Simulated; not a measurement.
**Simulated STM of Ta(321)**

Wanted: filled- and empty-state images of Ta(321).

Method: plane-wave DFT, PBE, built-in PAW, in the first sound run; inputs show where later runs differ.

### 1. Starting point

The cell holds 11 atoms: 11 Ta. Cell: a = 2.867 Å, b = 7.214 Å, c = 25.846 Å, α = 90.0°, β = 90.0°, γ = 97.6°. Vacuum lies along c.

### 2. Relaxing the slab

The structure is relaxed first, because levels and dipoles at a surface follow the positions of the outer atoms.

The input, input.yaml:

```yaml
crystal:
  lattice:
    - [2.86654409, 0.0, 0.0]
    - [-0.9555147, 7.15041724, 0.0]
    - [0.0, 0.0, 25.8463471073]
  atoms:
    - { symbol: Ta, position: [0.64285714, 0.92857143, 0.3288665886] }
    - { symbol: Ta, position: [0.85714286, 0.57142857, 0.3630932709] }
    - { symbol: Ta, position: [0.07142857, 0.21428571, 0.3973199531] }
    - { symbol: Ta, position: [0.28571429, 0.85714286, 0.4315466354] }
    - { symbol: Ta, position: [0.5, 0.5, 0.4657733177] }
    - { symbol: Ta, position: [0.71428571, 0.14285714, 0.5] }
    - { symbol: Ta, position: [0.92857143, 0.78571429, 0.5342266823] }
    - { symbol: Ta, position: [0.14285714, 0.42857143, 0.5684533646] }
    - { symbol: Ta, position: [0.35714286, 0.07142857, 0.6026800469] }
    - { symbol: Ta, position: [0.57142857, 0.71428571, 0.6369067291] }
    - { symbol: Ta, position: [0.78571429, 0.35714286, 0.6711334114] }
kpoints:
  mp_grid: { grid: [10, 4, 1] }
hamiltonian:
  xc: pbe
scf:
  occupations: { method: fermi_dirac, width: 0.1 }
  convergence: { dr2_threshold: 1.0e-08 }
efield:
  axis: 3
  dipole_correction: true
  ramp_position: 0.97
  ramp_width: 0.06
relax:
  f_tol: 0.015
  max_steps: 90
  constraints: [{ sites: [0, 1, 2] }]
output:
  write_potential: true
  write_density: true
  volumetric_format: npy
```

Started as:

```sh
$ dft run input.yaml --threads 4 --pin off --max-ram 6144MiB --backend cpu --events-out ev --progress --plain --runs-dir out
```

Numbers of over 12 decimals in the logs are rounded to 6 here.

The log of the run:

```text
Engine: dft, x86_64-unknown-linux-gnu
Pseudopotentials: kind: paw
Pseudopotential: Ta, paw, valence charge 13, recommended cutoff 420 eV (normal), Ta.paw
Functional definition: PBE
  parameter kappa = 0.804
  parameter beta = 0.066725
  exchange = pbe_x(kappa = kappa, mu = beta*pi^2/3)
  correlation = pbe_c(beta = beta)
Crystal: 11 atoms, lattice volume = 529.772 Å³
Basis set: ecut = 420 eV, 10349 PW (Γ), exchange–correlation on 40×100×360 points (8 copies of the dense FFT grid, shifted against one another)
Bands: 86, of which v1, the nominal top of the filled ones, is band 72 counted from 1 (71 counted from 0)
Symmetry: 1 space group operations
k-points: 22 of 40 (time reversal used)
Non-local potential: Ta, projectors of the file, l = 0: 3, l = 1: 2, l = 2: 2, l = 3: 1
PAW form: soft (Blöchl's): semilocal exchange-correlation on the pseudo side does not see the compensation charge
PAW one-centre angular grid: Ta, 590 points (default); XC on 64 Gauss nodes
Initial density: superposition of atomic densities (neutral atoms: chi_scale 0, normalization atom), corrected by the library's trained network
Initial wavefunctions: pseudopotential atomic-orbital guess
Functional: x = pbe(κ = 0.804, μ = 0.219515), c = pbe(β = 0.066725)
SCF iter   1: F=—  HF=-109248.060511 eV  |F-HF|=—  |Δ(HF+E_count)|=         —  Δρ=5.56e-3  dr2=3.43e0  ethr=1.77e-3  p=-0.000 e·Å  D=-4.74e-10 V/Å  ΔV_dip=0.00 eV  dr2_dipole=1.33e-7  V_vac-E_F(+/−)=4.51/4.51 eV  ⟨swp⟩=11.0  Hψ=9660  notcnv=0
efield: sawtooth ramp at fractional position 0.9700 (set: `efield.ramp_position`, or a place that a band, a saddle search or an elastic batch's reference lends), width 0.0600; the density the first Hamiltonian is built on has a dipole p = -0.000 e·Å; the dipole correction subtracts the counter field D = -4.74e-10 V/Å, which shifts the + side's vacuum level by +0.00 eV against the − side's; the planar-averaged density in the ramp window peaks in size at 2.4e-5 e/Å³
preconditioner: auto → LDOS  [metal: Δε(μ)=0.003 eV  Ē_g=3.534 eV  σ=0.100 eV  W_gap=0.01  n_scr=74 (ndim 8)  ℏωp=12.0 eV  f_vac=0.535  D(μ)=13.75/eV (n_scr^D=72)  β→1.0]
SCF iter   2: F=—  HF=-109247.958479 eV  |F-HF|=—  |Δ(HF+E_count)|=   1.02e-1  Δρ=2.01e-3  dr2=1.47e-1  ethr=1.77e-3  p=0.000 e·Å  D=6.61e-6 V/Å  ΔV_dip=-0.00 eV  dr2_dipole=7.38e-7  V_vac-E_F(+/−)=4.06/4.06 eV  ⟨swp⟩=3.4  Hψ=2495  notcnv=0
SCF iter   3: F=—  HF=-109247.957940 eV  |F-HF|=—  |Δ(HF+E_count)|=   5.39e-4  Δρ=4.15e-4  dr2=6.85e-3  ethr=1.03e-4  p=-0.000 e·Å  D=-2.20e-5 V/Å  ΔV_dip=0.00 eV  dr2_dipole=1.34e-7  V_vac-E_F(+/−)=4.10/4.10 eV  ⟨swp⟩=1.6  Hψ=2006  notcnv=0
SCF iter   4: F=—  HF=-109247.958115 eV  |F-HF|=—  |Δ(HF+E_count)|=   1.76e-4  Δρ=1.53e-4  dr2=2.42e-4  ethr=4.79e-6  p=-0.000 e·Å  D=-4.56e-6 V/Å  ΔV_dip=0.00 eV  dr2_dipole=3.18e-8  V_vac-E_F(+/−)=4.06/4.06 eV  ⟨swp⟩=2.4  Hψ=2494  notcnv=0
SCF iter   5: F=—  HF=-109247.958180 eV  |F-HF|=—  |Δ(HF+E_count)|=   6.44e-5  Δρ=6.92e-5  dr2=9.93e-5  ethr=1.70e-7  p=-0.000 e·Å  D=-7.22e-6 V/Å  ΔV_dip=0.00 eV  dr2_dipole=3.67e-8  V_vac-E_F(+/−)=4.05/4.05 eV  ⟨swp⟩=2.9  Hψ=3495  notcnv=0
SCF iter   6: F=—  HF=-109247.958169 eV  |F-HF|=—  |Δ(HF+E_count)|=   1.05e-5  Δρ=1.96e-5  dr2=5.71e-6  ethr=6.94e-8  p=-0.000 e·Å  D=-1.39e-6 V/Å  ΔV_dip=0.00 eV  dr2_dipole=1.67e-9  V_vac-E_F(+/−)=4.04/4.04 eV  ⟨swp⟩=2.0  Hψ=2588  notcnv=0
SCF iter   7: F=—  HF=-109247.958162 eV  |F-HF|=—  |Δ(HF+E_count)|=   6.88e-6  Δρ=5.67e-6  dr2=5.36e-7  ethr=3.99e-9  p=-0.000 e·Å  D=-6.29e-7 V/Å  ΔV_dip=0.00 eV  dr2_dipole=2.37e-11  V_vac-E_F(+/−)=4.04/4.04 eV  ⟨swp⟩=3.0  Hψ=3713  notcnv=0
SCF iter   8: F=—  HF=-109247.958163 eV  |F-HF|=—  |Δ(HF+E_count)|=   2.52e-7  Δρ=2.01e-6  dr2=3.98e-8  ethr=3.75e-10  p=-0.000 e·Å  D=-3.51e-7 V/Å  ΔV_dip=0.00 eV  dr2_dipole=4.29e-11  V_vac-E_F(+/−)=4.04/4.04 eV  ⟨swp⟩=2.3  Hψ=3008  notcnv=0
SCF iter   9: F=-109247.958163 eV  HF=-109247.958163 eV  |F-HF|=1.01e-8  |Δ(HF+E_count)|=   5.08e-8  Δρ=6.95e-7  dr2=4.23e-9  ethr=6.99e-12  p=-0.000 e·Å  D=-1.40e-7 V/Å  ΔV_dip=0.00 eV  dr2_dipole=8.67e-12  V_vac-E_F(+/−)=4.04/4.04 eV  ⟨swp⟩=11.4  Hψ=14562  notcnv=0
SCF 1 converged in 9 iterations: F = -109247.958163 eV  dr2 = 4.23e-9
  greatest PAW one-centre occupation: 0.999 electrons in one spin orbital (limit 2), on the Ta atom at site 8 (counted from 0), in its partial waves of l = 0
relax step   1: F+E_penalty+E_count = -109247.95816263 eV  Δ(F+E_penalty+E_count) = +0.000e0 eV  max|allowed force component| = 1.256e0 eV/Å  Δτ_max = 0.0000 Å  (9 SCF iters, accepted)
Initial density: handed on by an earlier stage of this run
Initial wavefunctions: those handed on with the density
iter 1 solved again at ethr=1.34e-3 eV; its pass at ethr=3.10e-3 eV (dr2=1.91e0 eV) is discarded
SCF iter   1: F=—  HF=-109248.260918 eV  |F-HF|=—  |Δ(HF+E_count)|=         —  Δρ=8.10e-3  dr2=2.23e0  ethr=1.34e-3  p=-0.000 e·Å  D=-4.15e-7 V/Å  ΔV_dip=0.00 eV  dr2_dipole=9.96e-2  V_vac-E_F(+/−)=4.06/4.06 eV  ⟨swp⟩=1.2  Hψ=6246  notcnv=0
efield: sawtooth ramp at fractional position 0.9700 (set: `efield.ramp_position`, or a place that a band, a saddle search or an elastic batch's reference lends), width 0.0600; the density the first Hamiltonian is built on has a dipole p = -0.000 e·Å; the dipole correction subtracts the counter field D = -4.15e-7 V/Å, which shifts the + side's vacuum level by +0.00 eV against the − side's; the planar-averaged density in the ramp window peaks in size at 9.0e-6 e/Å³
preconditioner: auto → LDOS  [metal: Δε(μ)=0.002 eV  Ē_g=3.547 eV  σ=0.100 eV  W_gap=0.01  n_scr=74 (ndim 8)  ℏωp=12.0 eV  f_vac=0.542  D(μ)=15.28/eV (n_scr^D=94)  β→1.0]
SCF iter   2: F=—  HF=-109248.169583 eV  |F-HF|=—  |Δ(HF+E_count)|=   9.13e-2  Δρ=4.94e-3  dr2=4.79e-1  ethr=1.34e-3  p=0.003 e·Å  D=1.16e-3 V/Å  ΔV_dip=-0.03 eV  dr2_dipole=1.06e-2  V_vac-E_F(+/−)=4.02/4.05 eV  ⟨swp⟩=3.8  Hψ=3059  notcnv=0
SCF iter   3: F=—  HF=-109248.111441 eV  |F-HF|=—  |Δ(HF+E_count)|=   5.81e-2  Δρ=1.59e-3  dr2=5.81e-2  ethr=3.35e-4  p=-0.006 e·Å  D=-2.01e-3 V/Å  ΔV_dip=0.05 eV  dr2_dipole=1.02e-3  V_vac-E_F(+/−)=4.11/4.06 eV  ⟨swp⟩=2.8  Hψ=3782  notcnv=0
SCF iter   4: F=—  HF=-109248.103483 eV  |F-HF|=—  |Δ(HF+E_count)|=   7.96e-3  Δρ=3.65e-4  dr2=4.48e-3  ethr=4.07e-5  p=-0.007 e·Å  D=-2.53e-3 V/Å  ΔV_dip=0.07 eV  dr2_dipole=1.05e-3  V_vac-E_F(+/−)=4.12/4.05 eV  ⟨swp⟩=2.2  Hψ=2692  notcnv=0
[...]
SCF iter   9: F=—  HF=-109248.146638 eV  |F-HF|=—  |Δ(HF+E_count)|=   2.05e-7  Δρ=1.57e-6  dr2=3.09e-8  ethr=1.24e-10  p=-0.013 e·Å  D=-4.41e-3 V/Å  ΔV_dip=0.11 eV  dr2_dipole=1.33e-10  V_vac-E_F(+/−)=4.15/4.04 eV  ⟨swp⟩=2.6  Hψ=3306  notcnv=0
SCF iter  10: F=-109248.146638 eV  HF=-109248.146638 eV  |F-HF|=5.57e-9  |Δ(HF+E_count)|=   3.73e-8  Δρ=5.86e-7  dr2=4.52e-9  ethr=6.99e-12  p=-0.013 e·Å  D=-4.41e-3 V/Å  ΔV_dip=0.11 eV  dr2_dipole=1.24e-10  V_vac-E_F(+/−)=4.15/4.04 eV  ⟨swp⟩=11.0  Hψ=14295  notcnv=0
SCF 3 converged in 10 iterations: F = -109248.146638 eV  dr2 = 4.52e-9
relax step   3: F+E_penalty+E_count = -109248.14663837 eV  Δ(F+E_penalty+E_count) = -4.311e-2 eV  max|allowed force component| = 2.201e-1 eV/Å  Δτ_max = 0.1750 Å  (10 SCF iters, accepted)
[...]
relax step   4: F+E_penalty+E_count = -109248.15883415 eV  Δ(F+E_penalty+E_count) = -1.220e-2 eV  max|allowed force component| = 8.089e-2 eV/Å  Δτ_max = 0.0699 Å  (9 SCF iters, accepted)
[...]
relax step   5: F+E_penalty+E_count = -109248.15973006 eV  Δ(F+E_penalty+E_count) = -8.959e-4 eV  max|allowed force component| = 2.141e-2 eV/Å  Δτ_max = 0.0186 Å  (7 SCF iters, accepted)
SCF iter   1: F=—  HF=-109248.159812 eV  |F-HF|=—  |Δ(HF+E_count)|=         —  Δρ=1.24e-4  dr2=3.60e-4  ethr=2.17e-6  p=-0.012 e·Å  D=-4.13e-3 V/Å  ΔV_dip=0.11 eV  dr2_dipole=1.01e-4  V_vac-E_F(+/−)=4.14/4.04 eV  ⟨swp⟩=2.0  Hψ=2976  notcnv=0
efield: sawtooth ramp at fractional position 0.9700 (set: `efield.ramp_position`, or a place that a band, a saddle search or an elastic batch's reference lends), width 0.0600; the density the first Hamiltonian is built on has a dipole p = -0.012 e·Å; the dipole correction subtracts the counter field D = -4.13e-3 V/Å, which shifts the + side's vacuum level by +0.11 eV against the − side's; the planar-averaged density in the ramp window peaks in size at 4.6e-6 e/Å³
preconditioner: auto → LDOS  [metal: Δε(μ)=0.018 eV  Ē_g=3.559 eV  σ=0.100 eV  W_gap=0.04  n_scr=74 (ndim 8)  ℏωp=12.0 eV  f_vac=0.544  D(μ)=14.92/eV (n_scr^D=80)  β→1.0]
SCF iter   2: F=—  HF=-109248.159793 eV  |F-HF|=—  |Δ(HF+E_count)|=   1.94e-5  Δρ=4.59e-5  dr2=2.81e-5  ethr=2.52e-7  p=-0.012 e·Å  D=-4.12e-3 V/Å  ΔV_dip=0.11 eV  dr2_dipole=1.08e-6  V_vac-E_F(+/−)=4.14/4.04 eV  ⟨swp⟩=2.0  Hψ=2737  notcnv=0
SCF iter   3: F=—  HF=-109248.159804 eV  |F-HF|=—  |Δ(HF+E_count)|=   1.17e-5  Δρ=2.79e-5  dr2=1.29e-5  ethr=1.96e-8  p=-0.012 e·Å  D=-4.14e-3 V/Å  ΔV_dip=0.11 eV  dr2_dipole=1.83e-8  V_vac-E_F(+/−)=4.14/4.04 eV  ⟨swp⟩=2.9  Hψ=3550  notcnv=0
SCF iter   4: F=—  HF=-109248.159801 eV  |F-HF|=—  |Δ(HF+E_count)|=   3.33e-6  Δρ=9.86e-6  dr2=1.38e-6  ethr=9.00e-9  p=-0.012 e·Å  D=-4.15e-3 V/Å  ΔV_dip=0.11 eV  dr2_dipole=1.55e-9  V_vac-E_F(+/−)=4.14/4.04 eV  ⟨swp⟩=2.1  Hψ=2622  notcnv=0
SCF iter   5: F=—  HF=-109248.159792 eV  |F-HF|=—  |Δ(HF+E_count)|=   8.60e-6  Δρ=2.50e-6  dr2=1.14e-7  ethr=9.67e-10  p=-0.012 e·Å  D=-4.15e-3 V/Å  ΔV_dip=0.11 eV  dr2_dipole=4.95e-10  V_vac-E_F(+/−)=4.14/4.04 eV  ⟨swp⟩=2.7  Hψ=3559  notcnv=0
SCF iter   6: F=-109248.159793 eV  HF=-109248.159793 eV  |F-HF|=7.28e-11  |Δ(HF+E_count)|=   3.10e-8  Δρ=5.52e-7  dr2=4.41e-9  ethr=6.99e-12  p=-0.012 e·Å  D=-4.15e-3 V/Å  ΔV_dip=0.11 eV  dr2_dipole=2.87e-12  V_vac-E_F(+/−)=4.14/4.04 eV  ⟨swp⟩=9.0  Hψ=15177  notcnv=0
SCF 6 converged in 6 iterations: F = -109248.159793 eV  dr2 = 4.41e-9
relax step   6: F+E_penalty+E_count = -109248.15979252 eV  Δ(F+E_penalty+E_count) = -6.246e-5 eV  max|allowed force component| = 3.282e-3 eV/Å  Δτ_max = 0.0027 Å  (6 SCF iters, accepted)
NSCF: frozen V_eff on 22 k-points
the band table was solved once a step of the walk had ended and its energy, with any forces and stress, was formed, with the checks that follow a solve (8833 applications of the Hamiltonian). They found nothing against the state; the energy, forces and stress were not computed again (output.eigenvalues in the input reference)
WARN: The output density's exchange-correlation potential varies sharply where the density is thin. Do not read a vacuum level from v_tot or v_xc, or from such a field of the output density. On a cell that repeats whose density bears no net charge and no dipole along the vacuum's axis use v_es (v_loc + v_h of the components); under efield.dipole_correction with no amplitude use v_es + v_field, which holds any externa [...]
SCF converged after 6 iterations
Free energy (F): -109248.159793 eV
Harris-Foulkes:  -109248.159793 eV  (|F-HF|=7.28e-11)
Internal energy: -109247.671074 eV  (E = F + TS)
E sigma→0 (E₀):  -109247.915433 eV
Entropy (-TS):   -0.488719 eV (-44.429 meV/atom)
Fermi energy:    4.574717 eV
Dipole field:    D = -0.004153 V/Å  (p = -0.012160 e·Å, saw-weighted, corrected)
Work function:   Φ+ = 4.1447 eV   Φ− = 4.0373 eV
Levels:          The Fermi level and band energies are counted from a zero that moves with the ramp; work functions are not
--- Per-component energies (eV) ---
  E_band       = -3171.479027
  E_kinetic    = 4011.113084
  E_local      = -159631.692555  (includes V_loc(G=0)·N_el)
  E_nonlocal   = 165.136378
  E_hartree    = 77877.885308
  E_xc         = -2393.260739
  E_vxc        = -2231.421927  (∫ρ·V_xc dr)
  E_paw        = -92361.644523  (= ΣΔE_a)
  E_vpaw       = -1240.348438  (= ΣTr[D̂ρ^β])
  E_aug_tail   = 0.001590  (compensation charges beyond the density's cutoff)
  E_efield     = 0.000025  (sawtooth field / dipole correction)
  E_vefield    = -0.037292  (∫n·V_field dr)
  E_ewald      = 63084.790360
  E_smearing   = -0.488719  (= −TS)
  E_closure    = -0.000000  (closes the sum)
  Σ components = -109248.159793   (vs F -109248.159793, Δ=0.00e0)
--- Forces (eV/Å), atoms counted from 1 ---
  atom   1  Ta    -0.07091165    -0.30072396     0.93560198
  atom   2  Ta    -0.00188978     0.46198654    -0.29799455
  atom   3  Ta     0.07132691    -0.16183245    -0.63615395
  atom   4  Ta    -0.00006075    -0.00007030    -0.00010355
  atom   5  Ta     0.00022630    -0.00013760     0.00035204
  atom   6  Ta     0.00100025     0.00081340    -0.00212023
  atom   7  Ta    -0.00090281    -0.00042586     0.00151992
  atom   8  Ta     0.00235992    -0.00328156    -0.00018089
  atom   9  Ta    -0.00165748     0.00223591    -0.00135951
  atom  10  Ta     0.00049368     0.00022752     0.00114472
  atom  11  Ta     0.00001482     0.00120530    -0.00072059
  max |Σ_I F_I| component: 1.46e-5 eV/Å
--- Band table (eV; the first three rows and the last of 22) ---
  k-point 0: bands = [... 68 lower, 4.2079, 4.4084, 4.4292, 4.5735, 4.6267, 4.9268, 5.0563, 5.1225, ... 10 higher]
  k-point 1: bands = [... 68 lower, 4.2542, 4.3057, 4.4801, 4.6234, 4.7687, 4.8730, 4.9054, 5.0315, ... 10 higher]
  k-point 2: bands = [... 68 lower, 4.3449, 4.4151, 4.4508, 4.4826, 4.5983, 4.7258, 4.8809, 5.0990, ... 10 higher]
  k-point 21: bands = [... 68 lower, 4.2081, 4.2207, 4.6714, 4.8167, 4.9761, 5.0335, 5.5543, 5.6943, ... 10 higher]
--- Relaxed structure (6 steps of the walk, 6 accepted, 0 SCFs on fresh bases) ---
  F+E_penalty+E_count = -109248.15979252 eV   max|allowed force component| = 3.282e-3 eV/Å
  atoms:
    - { symbol: Ta, position: [0.64285714, 0.928571, 0.328867] }
    - { symbol: Ta, position: [0.85714286, 0.571429, 0.363093] }
    - { symbol: Ta, position: [0.07142857, 0.214286, 0.397320] }
    - { symbol: Ta, position: [0.285993, 0.856536, 0.427728] }
    - { symbol: Ta, position: [0.498718, 0.499223, 0.463014] }
    - { symbol: Ta, position: [0.708573, 0.139306, 0.498406] }
    - { symbol: Ta, position: [0.935816, 0.785980, 0.532494] }
    - { symbol: Ta, position: [0.153563, 0.428108, 0.565081] }
    - { symbol: Ta, position: [0.350648, 0.068837, 0.602086] }
    - { symbol: Ta, position: [0.573250, 0.704501, 0.633447] }
    - { symbol: Ta, position: [0.819089, 0.362916, 0.661707] }
```

The job ended after 94 s (4 threads of Intel Xeon Platinum 8488C (Sapphire Rapids), shared host; peak memory 1.6 GiB; 6.1 min of CPU time).

Relaxation path:

| step | energy less that of the first step (eV) | largest force component (eV/Å) |
| --- | --- | --- |
| 1 | 0.0000 | 1.2565 |
| 2 | -0.1454 | 0.8315 |
| 3 | -0.1885 | 0.2201 |
| 4 | -0.2007 | 0.0809 |
| 5 | -0.2016 | 0.0214 |
| 6 | -0.2016 | 0.0033 |

The atoms that moved most (Å):

| atom | dx | dy | dz | length |
| --- | --- | --- | --- | --- |
| Ta11 | 0.090 | 0.041 | -0.244 | 0.263 |
| Ta10 | 0.015 | -0.070 | -0.089 | 0.114 |
| Ta4 | 0.001 | -0.004 | -0.099 | 0.099 |
| Ta8 | 0.031 | -0.003 | -0.087 | 0.093 |
| Ta5 | -0.003 | -0.006 | -0.071 | 0.072 |
| Ta6 | -0.013 | -0.025 | -0.041 | 0.050 |
| Ta7 | 0.021 | 0.002 | -0.045 | 0.049 |
| Ta9 | -0.016 | -0.019 | -0.015 | 0.029 |

Numbers from this step:

```yaml
energy_at_zero_smearing: -109247.9154 eV
work_function_upper_face: 4.145 eV
work_function_lower_face: 4.037 eV
dipole_along_the_normal: -0.01216 e·Å
step_between_the_vacuum_levels: 0.1074 eV
```

The relaxation took 6 steps and lowered the energy by 0.20 eV; the largest force on the free atoms ends at 0.0033 eV/Å.

The work function of the upper face is 4.14 eV.

[end of part 1 of 3]

[Logs are printed without paths, hosts, clocks, repeated set-up lines and the standing remarks that a program may print on its own settings, such as how far it seeks lower states.]

[Hosts, paths, dates, database ids (printed as entryN), source tags and the programs' standing remarks are cut or masked in the printed files.]
